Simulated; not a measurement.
# BaZnB in the AlB2 type: electron–phonon coupling and resistivity

Wanted: the electron–phonon coupling λ, α²F(ω) and the phonon-limited resistivity of BaZnB in the AlB2 type, on meshes from cheap to dear.

Method: DFT PBE, scalar-relativistic, plane waves, PAW; PAW set soft_1.

Report form: the programs' logs are mostly left out.

The structure was built from a prototype and need not be the compound's stable phase.

### Step 1. Starting point

Symmetry: P-6m2, No. 187, hexagonal system. Conventional cell: a = 4.545 Å, b = 4.545 Å, c = 4.772 Å, α = 90.00°, β = 90.00°, γ = 120.00°. Nearest to Ba lie 6 B at 3.55 Å and 6 Zn at 3.55 Å. Nearest to B lie 3 Zn at 2.62 Å and 6 Ba at 3.55 Å. Zn has 3 B at 2.62 Å and 6 Ba at 3.55 Å nearest. Farther neighbours are not listed.

### Step 2. Quick single point

A single point on a coarse mesh shows the starting pressure, whether the crystal is a metal and what a step costs.

input.yaml

```yaml
crystal:
  lattice:
    - [4.5451, 0.0, 0.0]
    - [-2.27255, 3.93617, 0.0]
    - [0.0, 0.0, 4.77236]
  atoms:
    - { symbol: Ba, position: [0.0, 0.0, 0.0] }
    - { symbol: B, position: [0.33333333, 0.66666667, 0.5] }
    - { symbol: Zn, position: [0.66666667, 0.33333333, 0.5] }
kpoints:
  mp_grid: { grid: [6, 6, 4] }
hamiltonian:
  xc: pbe
  pseudopotentials: { kind: paw, paw: { folder: soft_1 } }
scf:
  occupations: { method: gaussian, width: 0.1 }
output:
  forces: true
  stress: true
  eigenvalues: true
```

The run is started by

```
> dft run input.yaml --threads 4 --pin off --max-ram 12288MiB --backend cpu --events-out ev --progress --plain --runs-dir out
```

Run time: 1.5 s. Hardware: 4 threads of Arm Neoverse V1, shared host; peak memory 0.39 GiB.

This step gave:

| Item | Value |
| --- | --- |
| pressure | -6.837 GPa |
| volume per atom | 28.46 Å³/atom |
| metallic on mesh | yes |
| gap on the k-mesh | 0 eV |

The start is at -6.8 GPa on this mesh and has no gap.

### Step 3. Relaxing cell and atoms

The structure is brought to rest under this functional.

input.yaml, as its differences from that of step 2:

```diff
@@ -10,3 +10,3 @@
 kpoints:
-  mp_grid: { grid: [6, 6, 4] }
+  mp_grid: { grid: [9, 9, 6] }
 hamiltonian:
@@ -20 +20,6 @@
   eigenvalues: true
+relax:
+  adjacent_minimum: "off"
+  f_tol: 0.005
+  max_steps: 80
+  cell: { stress_tol: 0.05 }
```

Elapsed: 21 s, on 4 threads; peak memory 0.48 GiB.

Step by step:

```
step  energy less that of the first step (eV)  largest force component (eV/Å)  pressure (GPa)  volume (Å³)
   1                                   0.0000                          0.0000           -6.78        85.38
   2                                  -0.4105                          0.0000           -4.80        75.55
   3                                  -0.6699                          0.0000           -1.95        68.26
   4                                  -0.7857                          0.0000            1.11        63.60
   5                                  -0.7902                          0.0000            0.14        64.76
   6                                  -0.7903                          0.0000            0.00        64.94
  7*                                  -0.7872                          0.0000           -0.03        64.94
```

Relaxation steps marked * repeat the geometry before them on a plane-wave basis chosen anew for their cell, so energy and pressure can jump there.

Forces are held to the 12 operations that the run works with; a distortion that breaks them can't arise in this run.

```csv
cell as run,before,after,change
a (Å),4.545,3.902,-14.2 %
b (Å),4.545,3.902,-14.2 %
c (Å),4.772,4.925,+3.2 %
volume (Å³/atom),28.46,21.65,-23.9 %
```

The relaxed structure:

```xyz
3
Lattice="3.9018 0.0000 0.0000 -1.9509 3.3790 0.0000 0.0000 0.0000 4.9254" Properties=species:S:1:pos:R:3 pbc="T T T"
Ba    0.0000    0.0000    0.0000
B     0.0000    2.2527    2.4627
Zn    1.9509    1.1263    2.4627
```

Numbers from this step:

```yaml
pressure: -0.02642 GPa
volume_per_atom: 21.65 Å³/atom
```

The largest force is now zero by symmetry and the largest stress component 0.039 GPa.

### Step 4. Relaxation

The cell moved far, so the relaxation is started again from the new cell to confirm it.

input.yaml, the sections that differ from step 3:

```yaml
crystal:
  lattice:
    - [3.9017811687, 0.0, 0.0]
    - [-1.9508905843, 3.3790416121, 0.0]
    - [0.0, 0.0, 4.9253808701]
  atoms:
    - { symbol: Ba, position: [0.0, 0.0, 0.0] }
    - { symbol: B, position: [0.3333333333, 0.6666666667, 0.5] }
    - { symbol: Zn, position: [0.6666666667, 0.3333333333, 0.5] }
# kpoints, hamiltonian, scf, output, relax: as in step 3
```

It took 4.6 s on 4 threads; peak memory 0.43 GiB.

Little changed from the start: no atom moved by 0.005 Å and no cell edge by 0.1 %.

The largest force is now zero by symmetry and the largest stress component 0.039 GPa.

### Step 5. Relaxing tightly for phonons

No force is left; the cell is relaxed once more with another smearing and tight thresholds.

input.yaml, as its differences from that of step 4:

```diff
@@ -15,3 +15,3 @@
 scf:
-  occupations: { method: gaussian, width: 0.1 }
+  occupations: { method: methfessel_paxton, width: 0.2 }
 output:
@@ -22,4 +22,4 @@
   adjacent_minimum: "off"
-  f_tol: 0.005
-  max_steps: 80
-  cell: { stress_tol: 0.05 }
+  f_tol: 0.001
+  max_steps: 60
+  cell: { stress_tol: 0.01 }
```

Elapsed: 8.2 s, on 4 threads; peak memory 0.44 GiB; 31 s of CPU time.

Relaxation path:

```csv
step,energy less that of the first step (eV),largest force component (eV/Å),pressure (GPa),volume (Å³)
1,0.0000,0.0000,-0.03,64.94
2,0.0000,0.0000,-0.04,64.95
3,-0.0001,0.0000,-0.01,64.91
4,-0.0001,0.0000,-0.01,64.91
```

The log counts 1 steps on a newly chosen plane-wave basis, not all of them marked here; energy and pressure can jump at such steps.

| conventional cell, symmetrised | before | after | change |
| --- | --- | --- | --- |
| a (Å) | 3.902 | 3.899 | -0.1 % |
| b (Å) | 3.902 | 3.899 | -0.1 % |
| c (Å) | 4.925 | 4.931 | +0.1 % |
| volume (Å³/atom) | 21.65 | 21.64 | -0.0 % |

Final coordinates:

```cif
data_structure
_symmetry_space_group_name_H-M 'P 1'
_symmetry_Int_Tables_number 1
_cell_length_a 3.8987
_cell_length_b 3.8987
_cell_length_c 4.9309
_cell_angle_alpha 90.000
_cell_angle_beta 90.000
_cell_angle_gamma 120.000
_cell_volume 64.91
loop_
_atom_site_label
_atom_site_type_symbol
_atom_site_fract_x
_atom_site_fract_y
_atom_site_fract_z
_atom_site_occupancy
Ba1 Ba 0.00000 0.00000 0.00000 1
B2 B 0.33333 0.66667 0.50000 1
Zn3 Zn 0.66667 0.33333 0.50000 1
```

This step gave:

```
pressure        : -0.005676 GPa
volume per atom : 21.64 Å³/atom
```

The largest force is now zero by symmetry and the largest stress component 0.0060 GPa, small enough for phonons.

### Step 6. Phonons: q 2×2×2, k 6×6×4

Before any scattering is computed, the phonons show whether the structure is a minimum.

input.yaml

```yaml
crystal:
  lattice:
    - [3.8986597825, 0.0, 0.0]
    - [-1.9493298912, 3.3763384124, 0.0]
    - [0.0, 0.0, 4.9309210139]
  atoms:
    - { symbol: Ba, position: [0.0, 0.0, 0.0] }
    - { symbol: B, position: [0.3333333333, 0.6666666667, 0.5] }
    - { symbol: Zn, position: [0.6666666667, 0.3333333333, 0.5] }
kpoints:
  mp_grid: { grid: [6, 6, 4] }
hamiltonian:
  xc: pbe
  pseudopotentials: { kind: paw, paw: { folder: soft_1 } }
scf:
  occupations: { method: methfessel_paxton, width: 0.2 }
output:
  eigenvalues: true
phonons:
  method: dfpt
  qmesh: [2, 2, 2]
  temperatures: { t_max: 1000, t_step: 50 }
  qpath:
    path:
      - [[0.0, 0.0, 0.0], [0.5, 0.0, 0.0], [0.33333333, 0.33333333, 0.0], [0.0, 0.0, 0.0], [0.0, 0.0, 0.5], [0.5, 0.0, 0.5], [0.33333333, 0.33333333, 0.5], [0.0, 0.0, 0.5]]
      - [[0.5, 0.0, 0.5], [0.5, 0.0, 0.0]]
      - [[0.33333333, 0.33333333, 0.5], [0.33333333, 0.33333333, 0.0]]
    npoints: 10
```

Elapsed: 47 s, on 4 threads; peak memory 0.56 GiB; 3 min of CPU time.

Numbers from this step:

| Property | Result |
| --- | --- |
| zero point energy | 0.08751 eV/cell |
| share of imaginary modes in the plain interpolation between solved wavevectors | 0 |
| highest frequency, solved or plainly interpolated | 356.4 cm⁻¹ |
| Debye temperature (second moment) | 348 K |

Solved on the 2×2×2 mesh alone; all other wavevectors are interpolated. The phonon branches at the labelled points (cm⁻¹):

```
    point  branch 1  branch 2  branch 3  branch 4  branch 5  branch 6  branch 7  branch 8  branch 9
        Γ         0         0         0       102       102       102       210       272       272
  halfway        27        50        79       110       112       120       194       310       311
        M        29        57       106       123       133       135       170       344       348
  halfway        50        59        99       121       134       142       168       348       352
        K        60        71        88       121       136       146       165       352       356
  halfway        36        53        83       114       116       124       189       318       321
        Γ         0         0         0       102       102       102       210       272       272
  halfway        33        33        57        93        93       129       244       268       268
        A        59        59        74        74        79       137       264       264       282
  halfway        46        66        71       101       127       140       244       300       309
        L        34        73        77       117       146       148       198       337       349
  halfway        27        71        83       124       143       147       192       342       352
        H        20        72        87       136       136       147       184       349       356
  halfway        41        67        74       107       132       141       234       310       319
        A        59        59        74        74        79       137       264       264       282
jump to L        34        73        77       117       146       148       198       337       349
  halfway        44        54        91       121       138       145       185       342       347
        M        29        57       106       123       133       135       170       344       348
jump to H        20        72        87       136       136       147       184       349       356
  halfway        42        78        79       129       141       142       175       350       356
        K        60        71        88       121       136       146       165       352       356
```

Lowest modes at the softest wavevector of the mesh. Modes at q = (0.500, 0.000, 0.000), with each element's share of the kinetic energy:

| mode | frequency (cm⁻¹) | Ba % | B % | Zn % |
| --- | --- | --- | --- | --- |
| 1 | 28.9 | 88 | 0 | 12 |
| 2 | 57.3 | 97 | 2 | 1 |
| 3 | 105.9 | 90 | 0 | 10 |
| 4 | 122.8 | 11 | 4 | 85 |
| 5 | 132.9 | 2 | 7 | 91 |
| 6 | 135.4 | 10 | 1 | 90 |

Displacements in mode 1 (28.9 cm⁻¹), the largest set to 1, in the home cell:
```
Ba1 -0.58  1.00  0.00
B2  -0.05  0.09  0.00
Zn3  0.30 -0.53  0.00
```

Displacements in mode 6 (135.4 cm⁻¹), the largest set to 1, in the home cell:
```
Ba1  0.23  0.13  0.00
B2   0.20  0.11  0.00
Zn3 -1.00 -0.58  0.00
```

Among the solved wavevectors the lowest mode, translations apart, is 28.9 cm⁻¹, so these are real on this k mesh.

(Continued in part 2 of 2.)

[Logs are printed without paths, hosts, clocks, repeated set-up lines and the standing remarks that a program may print on its own settings, such as how far it seeks lower states.]

[Hosts, paths, dates, database ids (printed as entryN), source tags and the programs' standing remarks are cut or masked in the printed files.]
